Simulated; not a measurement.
## Hf2CCl2 MXene bilayer, AA: dipole of the cell against applied field, fitted and tested on a withheld row

System: Hf2CCl2 MXene bilayer, AA, 4 Cl, 4 Hf and 2 C in the cell. Cell as run: a = 3.388, b = 3.388, c = 32.936 Å, angles 90.0, 90.0, 120.0°, 10 atoms. From the study “Hf2CCl2 MXene bilayer (AA) in a perpendicular field”.

Method: plane-wave DFT, r2SCAN-D4, built-in PAW; response to a field along the normal, atoms held. The program's warnings: xc potential rough in thin density. There is no gap over 0.03 eV, with or without the field. The main runs have no spin polarisation; a magnetic state could lie lower and would change these results. Spin-orbit coupling is left out, which matters for the bands of elements this heavy.

The table, with one value held back:

```
applied field (V/Å)  dipole of the cell (e·Å)
              -0.25                   -0.2211
              -0.03                   -0.0265
                  0                    0.0000
               0.03                    0.0265
               0.15                         ?
               0.25                    0.2211
```

What dipole of the cell should the row at applied field = 0.15 V/Å hold? Fit a suitable law to the other rows.

**Law.** In a weak field the induced dipole is proportional to the field, so the points should lie on a straight line whose intercept is the permanent dipole. In symbols, p = c0 + c1 F, with dipole of the cell in e·Å.

**Fit.** Least squares on 5 rows: the means are 0 for F and 0 for the value; the sums about the means are Sxx = 0.1268 and Sxy = 0.11214. So c1 = Sxy/Sxx = 0.884385 and c0 = 0 − c1 × 0 = 0.

```
applied field (V/Å)  computed       fit  computed − fit
              -0.25   -0.2211  -0.22110         0.00000
              -0.03   -0.0265  -0.02653         0.00003
                  0    0.0000   0.00000         0.00000
               0.03    0.0265   0.02653        -0.00003
               0.25    0.2211   0.22110         0.00000
```

The slope, 0.884 e Å²/V, is the response of the cell; times 14.40 eV Å it is a polarisability volume α of 12.7 Å³. Over the cell's area of 9.943 Å², 4πα/A = 16.1 Å, which in a slab model is d (1 − 1/ε).

**Prediction.** At applied field = 0.15 V/Å the law predicts 0.13266 e·Å. The computed value is 0.1327 e·Å, within one unit of its last digit of the prediction. The row lies between fitted rows, so this is an interpolation. The miss is of the size of the rounding of the printed values.

Measured cost of this study's runs, whether or not they are used above (r2SCAN-D4, Hf2CCl2, 10 atoms, k-mesh 18×18×1, cutoff 500 eV), all on 4 threads of Arm Neoverse V1, shared host:

| run | runs | wall time |
| --- | --- | --- |
| SCF, bands and DOS | 2 | 2.3 to 2.6 min each |
| SCF and bands | 4 | 2 to 2.3 min each |

[Logs are printed without paths, hosts, clocks, repeated set-up lines and the standing remarks that a program may print on its own settings, such as how far it seeks lower states.]

[Hosts, paths, dates, database ids (printed as entryN), source tags and the programs' standing remarks are cut or masked in the printed files.]

[Maps of the electrostatic potential energy from the program leave out the sawtooth potential of an applied field or a dipole correction, so their vacuum need not be flat; planar profiles and work functions include it.]
